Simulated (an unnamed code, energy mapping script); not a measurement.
# Spin model of YNiO2 in the infinite layer structure from collinear orders, part 3 of 3

Aim: the exchange couplings of YNiO2 in the infinite layer structure from the energies of a few collinear orders, and the ordering temperature that they give.

PBE with U = 7 eV, J = 1 eV on Ni d, ortho-atomic projectors; plane waves, U on orthogonalised atomic orbitals unless named otherwise, collinear spin, no spin–orbit coupling.

So far. Step 10 (Run 8 (compensated +−; cell D, 8 atoms)): The run ends antiferromagnetic, 1.90 meV a magnetic atom above the parallel order of its cell (energies taken at zero occupation width, not the printed F). Step 11 (Parallel start in cell E (8 atoms)): The run ends ferromagnetic. For each magnetic atom its energy differs from the parallel run of the first cell by 2.04 meV, an error that one common reference would have brought in.

## (12) Run 10 (compensated +−; cell E, 8 atoms)

This order reverses 2 of the 2 neighbours at 3.10 Å, 0 of the 4 neighbours at 3.93 Å and 8 of the 8 neighbours at 5.01 Å, counted for an average magnetic atom.

File input.yaml:

```yaml
crystal:
  lattice:
    - [3.932394766, 0.0, 0.0]
    - [0.0, 3.932394766, 0.0]
    - [0.0, 0.0, 6.206240078]
  atoms:
    - { symbol: "Y", position: [0.5, 0.5, 0.25] }
    - { symbol: "Y", position: [0.5, 0.5, 0.75] }
    - { symbol: Ni, position: [0.0, 0.0, 0.0], spin: 2.0 }
    - { symbol: Ni, position: [0.0, 0.0, 0.5], spin: -2.0 }
    - { symbol: O, position: [0.5, 0.0, 0.0] }
    - { symbol: O, position: [0.5, 0.0, 0.5] }
    - { symbol: O, position: [0.0, 0.5, 0.0] }
    - { symbol: O, position: [0.0, 0.5, 0.5] }
magnetization:
  spin_polarized: true
kpoints:
  mp_grid: { grid: [9, 9, 6] }
hamiltonian:
  xc: pbe
  hubbard:
    sites:
      - { species: Ni, l: d, u: 7.0, j: 1.0 }
      - { site: 2, l: d, u: 7.0, j: 1.0, starting_ns: [{ spin: up, occupation_matrix: ni2_major }, { spin: down, occupation_matrix: ni2_minor }] }
      - { site: 3, l: d, u: 7.0, j: 1.0, starting_ns: [{ spin: up, occupation_matrix: ni2_minor }, { spin: down, occupation_matrix: ni2_major }] }
    projectors: ortho-atomic
    occupation_matrices:
      ni2_major:
        matrix:
          - [0.919, 0.0, 0.0, 0.0, 0.0]
          - [0.0, 0.98, 0.0, 0.0, 0.0]
          - [0.0, 0.0, 0.98, 0.0, 0.0]
          - [0.0, 0.0, 0.0, 0.972, 0.0]
          - [0.0, 0.0, 0.0, 0.0, 0.987]
      ni2_minor:
        matrix:
          - [0.864, 0.0, 0.0, 0.0, 0.0]
          - [0.0, 0.975, 0.0, 0.0, 0.0]
          - [0.0, 0.0, 0.975, 0.0, 0.0]
          - [0.0, 0.0, 0.0, 0.13, 0.0]
          - [0.0, 0.0, 0.0, 0.0, 0.986]
scf:
  occupations: { method: fermi_dirac, width: 0.05 }
output:
  eigenvalues: true
```

Started as:

```console
$ dft run input.yaml --threads 4 --pin off --max-ram 8192MiB --backend cpu --events-out ev --progress --plain --runs-dir out
```

Numbers of over 12 decimals in the logs are rounded to 6 here.

Output:

```text
[...]
Crystal: 8 atoms, lattice volume = 95.972 Å³
Basis set: ecut = 420 eV, 1877 PW (Γ)
Bands: 52, of which v1, the nominal top of the filled ones, is band 41 counted from 1 (40 counted from 0)
Symmetry: 16 space group operations
[...]
k-points: 60 of 486
[...]
Starting moments: Σ|m| = 4 μB on 2 of 8 sites
[...]
k-point 1 ↑: bands = [... 37 lower, 10.5583, 10.7839, 10.7839, 12.1864, 13.4362, 15.4295, 16.7307, 16.8488, ... 7 higher]
  k-point 2 ↑: bands = [... 37 lower, 10.7639, 10.7639, 10.8983, 12.0936, 14.0915, 15.8894, 16.0889, 16.9187, ... 7 higher]
  k-point 59 ↓: bands = [... 37 lower, 11.8298, 12.1099, 12.1288, 14.0453, 15.5755, 15.8373, 16.9328, 16.9355, ... 7 higher]
Occupation matrices written to <dir>
[key lines of the parts left out:]
SCF converged after 15 iterations
Magnetization: -0.0000 μB (41.0000 up, 41.0000 down)
Free energy (F): -21649.962368 eV
Fermi energy:    13.664846 eV
```

Wall time 13 s (4 threads of Arm Neoverse V2, shared host); peak memory 0.82 GiB; 50 s of CPU time.

The run ends antiferromagnetic, 1.63 meV a magnetic atom below the parallel order of its cell (energies taken at zero occupation width, not the printed F).

## (13) From energies to couplings

Each energy difference is a sum of couplings weighted by the pairs that the order reverses. A few near shells are fitted to the differences by least squares. Energies are those extrapolated to zero occupation width, not the free energies F.

Energies from the parallel order of the same cell:

| order | atoms | energy (meV a magnetic atom) | moments (μB) | moments kept as typed | opposed neighbours at 3.10, 3.93, 5.01 Å |
| --- | --- | --- | --- | --- | --- |
| parallel in cell A | 8 | 0.00 | 0.90 | yes | 0, 0, 0 |
| compensated +− in cell A | 8 | -1.72 | 0.96 | yes | 2, 2, 4 |
| parallel in cell B | 8 | 0.00 | 0.90 | yes | 0, 0, 0 |
| compensated +− in cell B | 8 | -16.14 | 0.96 | yes | 0, 4, 8 |
| parallel in cell C | 8 | 0.00 | 0.90 | yes | 0, 0, 0 |
| compensated +− in cell C | 8 | -19.90 | 0.94 | yes | 2, 4, 0 |
| parallel in cell D | 8 | 0.00 | 0.90 | yes | 0, 0, 0 |
| compensated +− in cell D | 8 | 1.90 | 0.97 | yes | 0, 2, 4 |
| parallel in cell E | 8 | 0.00 | 0.90 | yes | 0, 0, 0 |
| compensated +− in cell E | 8 | -1.63 | 0.92 | yes | 2, 0, 8 |

The Heisenberg fit (each pair counts twice, positive J is ferromagnetic):

| pair | distance (Å) | neighbours | J (meV) |
| --- | --- | --- | --- |
| Ni–Ni | 3.10 | 2 | -0.737 |
| Ni–Ni | 3.93 | 4 | -2.14 |
| Ni–Ni | 5.01 | 8 | 0.0717 |
| Ni–Ni | 5.56 | 4 | 1.19 |

These orders cannot tell some unfitted shells from fitted ones: the value at 3.10 Å holds J(3.10) + 4 J(8.45), the value at 3.93 Å holds J(3.93) + 2 J(7.35) and the value at 5.56 Å holds J(5.56) + 2 J(8.33); other unfitted shells add to the values wholly or in part.

Adding the shell at 6.37 Å gives -0.79, -2.2, 0.067, 1.2 and 0.029 meV and a mean-field temperature of 118 K, an exact solve that tests nothing.

Limits of this fit: the parallel runs differ by 3.6 meV between cells, so mesh or basis is not converged.

In mean field these couplings order at 119 K, at q = (0.50, 0.50, 0.50) in fractions of the conventional cell's reciprocal vectors, and give a Curie–Weiss temperature of -36.3 K.

## (14) Finite temperature

Mean field ignores fluctuations and overstates the ordering temperature, so the model is also sampled. The heat capacity peaks where order sets in.

Classical unit spins with these couplings on 8×8×8 copies of a cell that holds the lowest order (1024 spins), heat-bath sweeps, cooled from random directions, 883 sweeps to settle and 2649 measured at each temperature, averaged over 4 runs.

| T (K) | order along the lowest pattern | net moment | heat capacity (k_B a spin) |
| --- | --- | --- | --- |
| 14.3 | 0.94 | 0.01 | 1.07 |
| 24.4 | 0.90 | 0.01 | 1.09 |
| 39.6 | 0.83 | 0.01 | 1.13 |
| 49.8 | 0.77 | 0.01 | 1.32 |
| 59.9 | 0.71 | 0.02 | 1.45 |
| 75.1 | 0.57 | 0.02 | 1.73 |
| 85.3 | 0.42 | 0.02 | 2.22 |
| 95.4 | 0.18 | 0.02 | 1.33 |
| 106 | 0.10 | 0.02 | 0.64 |
| 121 | 0.07 | 0.02 | 0.37 |
| 131 | 0.06 | 0.02 | 0.29 |

The smoothed heat capacity peaks at 84.8 K.

## (15) Against another level

The first set of orders, under PBE+U (6 eV), took 10 min of CPU time summed over its finished orders (seed run apart), these 11 min.

| quantity | this set | first set |
| --- | --- | --- |
| J at 3.10 Å, meV | -0.737 | -0.378 |
| J at 3.93 Å, meV | -2.14 | 1.86 |
| J at 5.01 Å, meV | 0.0717 | 0.0615 |
| J at 5.56 Å, meV | 1.19 | 2.72 |

The coupling that led in the first set goes from 2.72 to 1.19 meV.

## (16) What came out

```yaml
lowest_order_tried: compensated +− in cell C
largest_fitted_value_a_combination_of_shells_ni_ni_at_3p93_a: -2.14 meV
ordering_temperature_mean_field: 119 K
heat_capacity_peak_monte_carlo: 84.8 K
```

**Reading.** Of the orders tried, YNiO2 in the infinite layer structure prefers the order “compensated +− in cell C” under PBE+U+J (7 eV, J 1 eV), with 2 of 2 neighbours at 3.10 Å, 4 of 4 neighbours at 3.93 Å and 0 of 8 neighbours at 5.01 Å opposed, and the heat capacity of the fitted model peaks near 85 K (Monte Carlo, classical spins). The coupling at 3.93 Å is -1.1 times that of the first set, at 1.1 times the CPU time. The largest fitted value is -2.1 meV, at 3.93 Å. It is a combination of shells that these orders cannot split, so neither its size nor its sign can be laid on that pair alone. The orders also reverse pairs at 6.37 Å, which are not fitted, so the fitted values hold their part too. No fitted order reverses the pairs at 6.21 Å, so their coupling is unknown and is set to zero in the model. With 5 differences for 4 couplings the fit misses by 0.34 meV at most, a small part of the spread. In the fitted orders moments change by up to 7.3 % against the parallel run of the same cell, so the mapping is rough. The fit is in doubt: the parallel runs differ by 3.6 meV between cells, so mesh or basis is not converged. The couplings are then rough, the small ones most of all. Monte Carlo puts the peak at 0.71 of the mean-field temperature, since mean field leaves out fluctuations. In tests on simple cubic and body-centred models such peaks lay 5 to 6 % under the bulk value. The cell was built from a prototype and relaxed; a distortion that needs a larger cell, or another structure that the compound may prefer, is not captured.

[Logs and program files are shortened in this print: banners, set-up blocks, solver, clock and traceback lines can be left out without a mark of their own.]

[Logs are printed without paths, hosts, clocks, repeated set-up lines and the standing remarks that a program may print on its own settings, such as how far it seeks lower states.]

[Hosts, paths, dates, database ids (printed as entryN), source tags and the programs' standing remarks are cut or masked in the printed files.]

[Where a cell is said to come from a database of computed structures, the database is the Materials Project.]
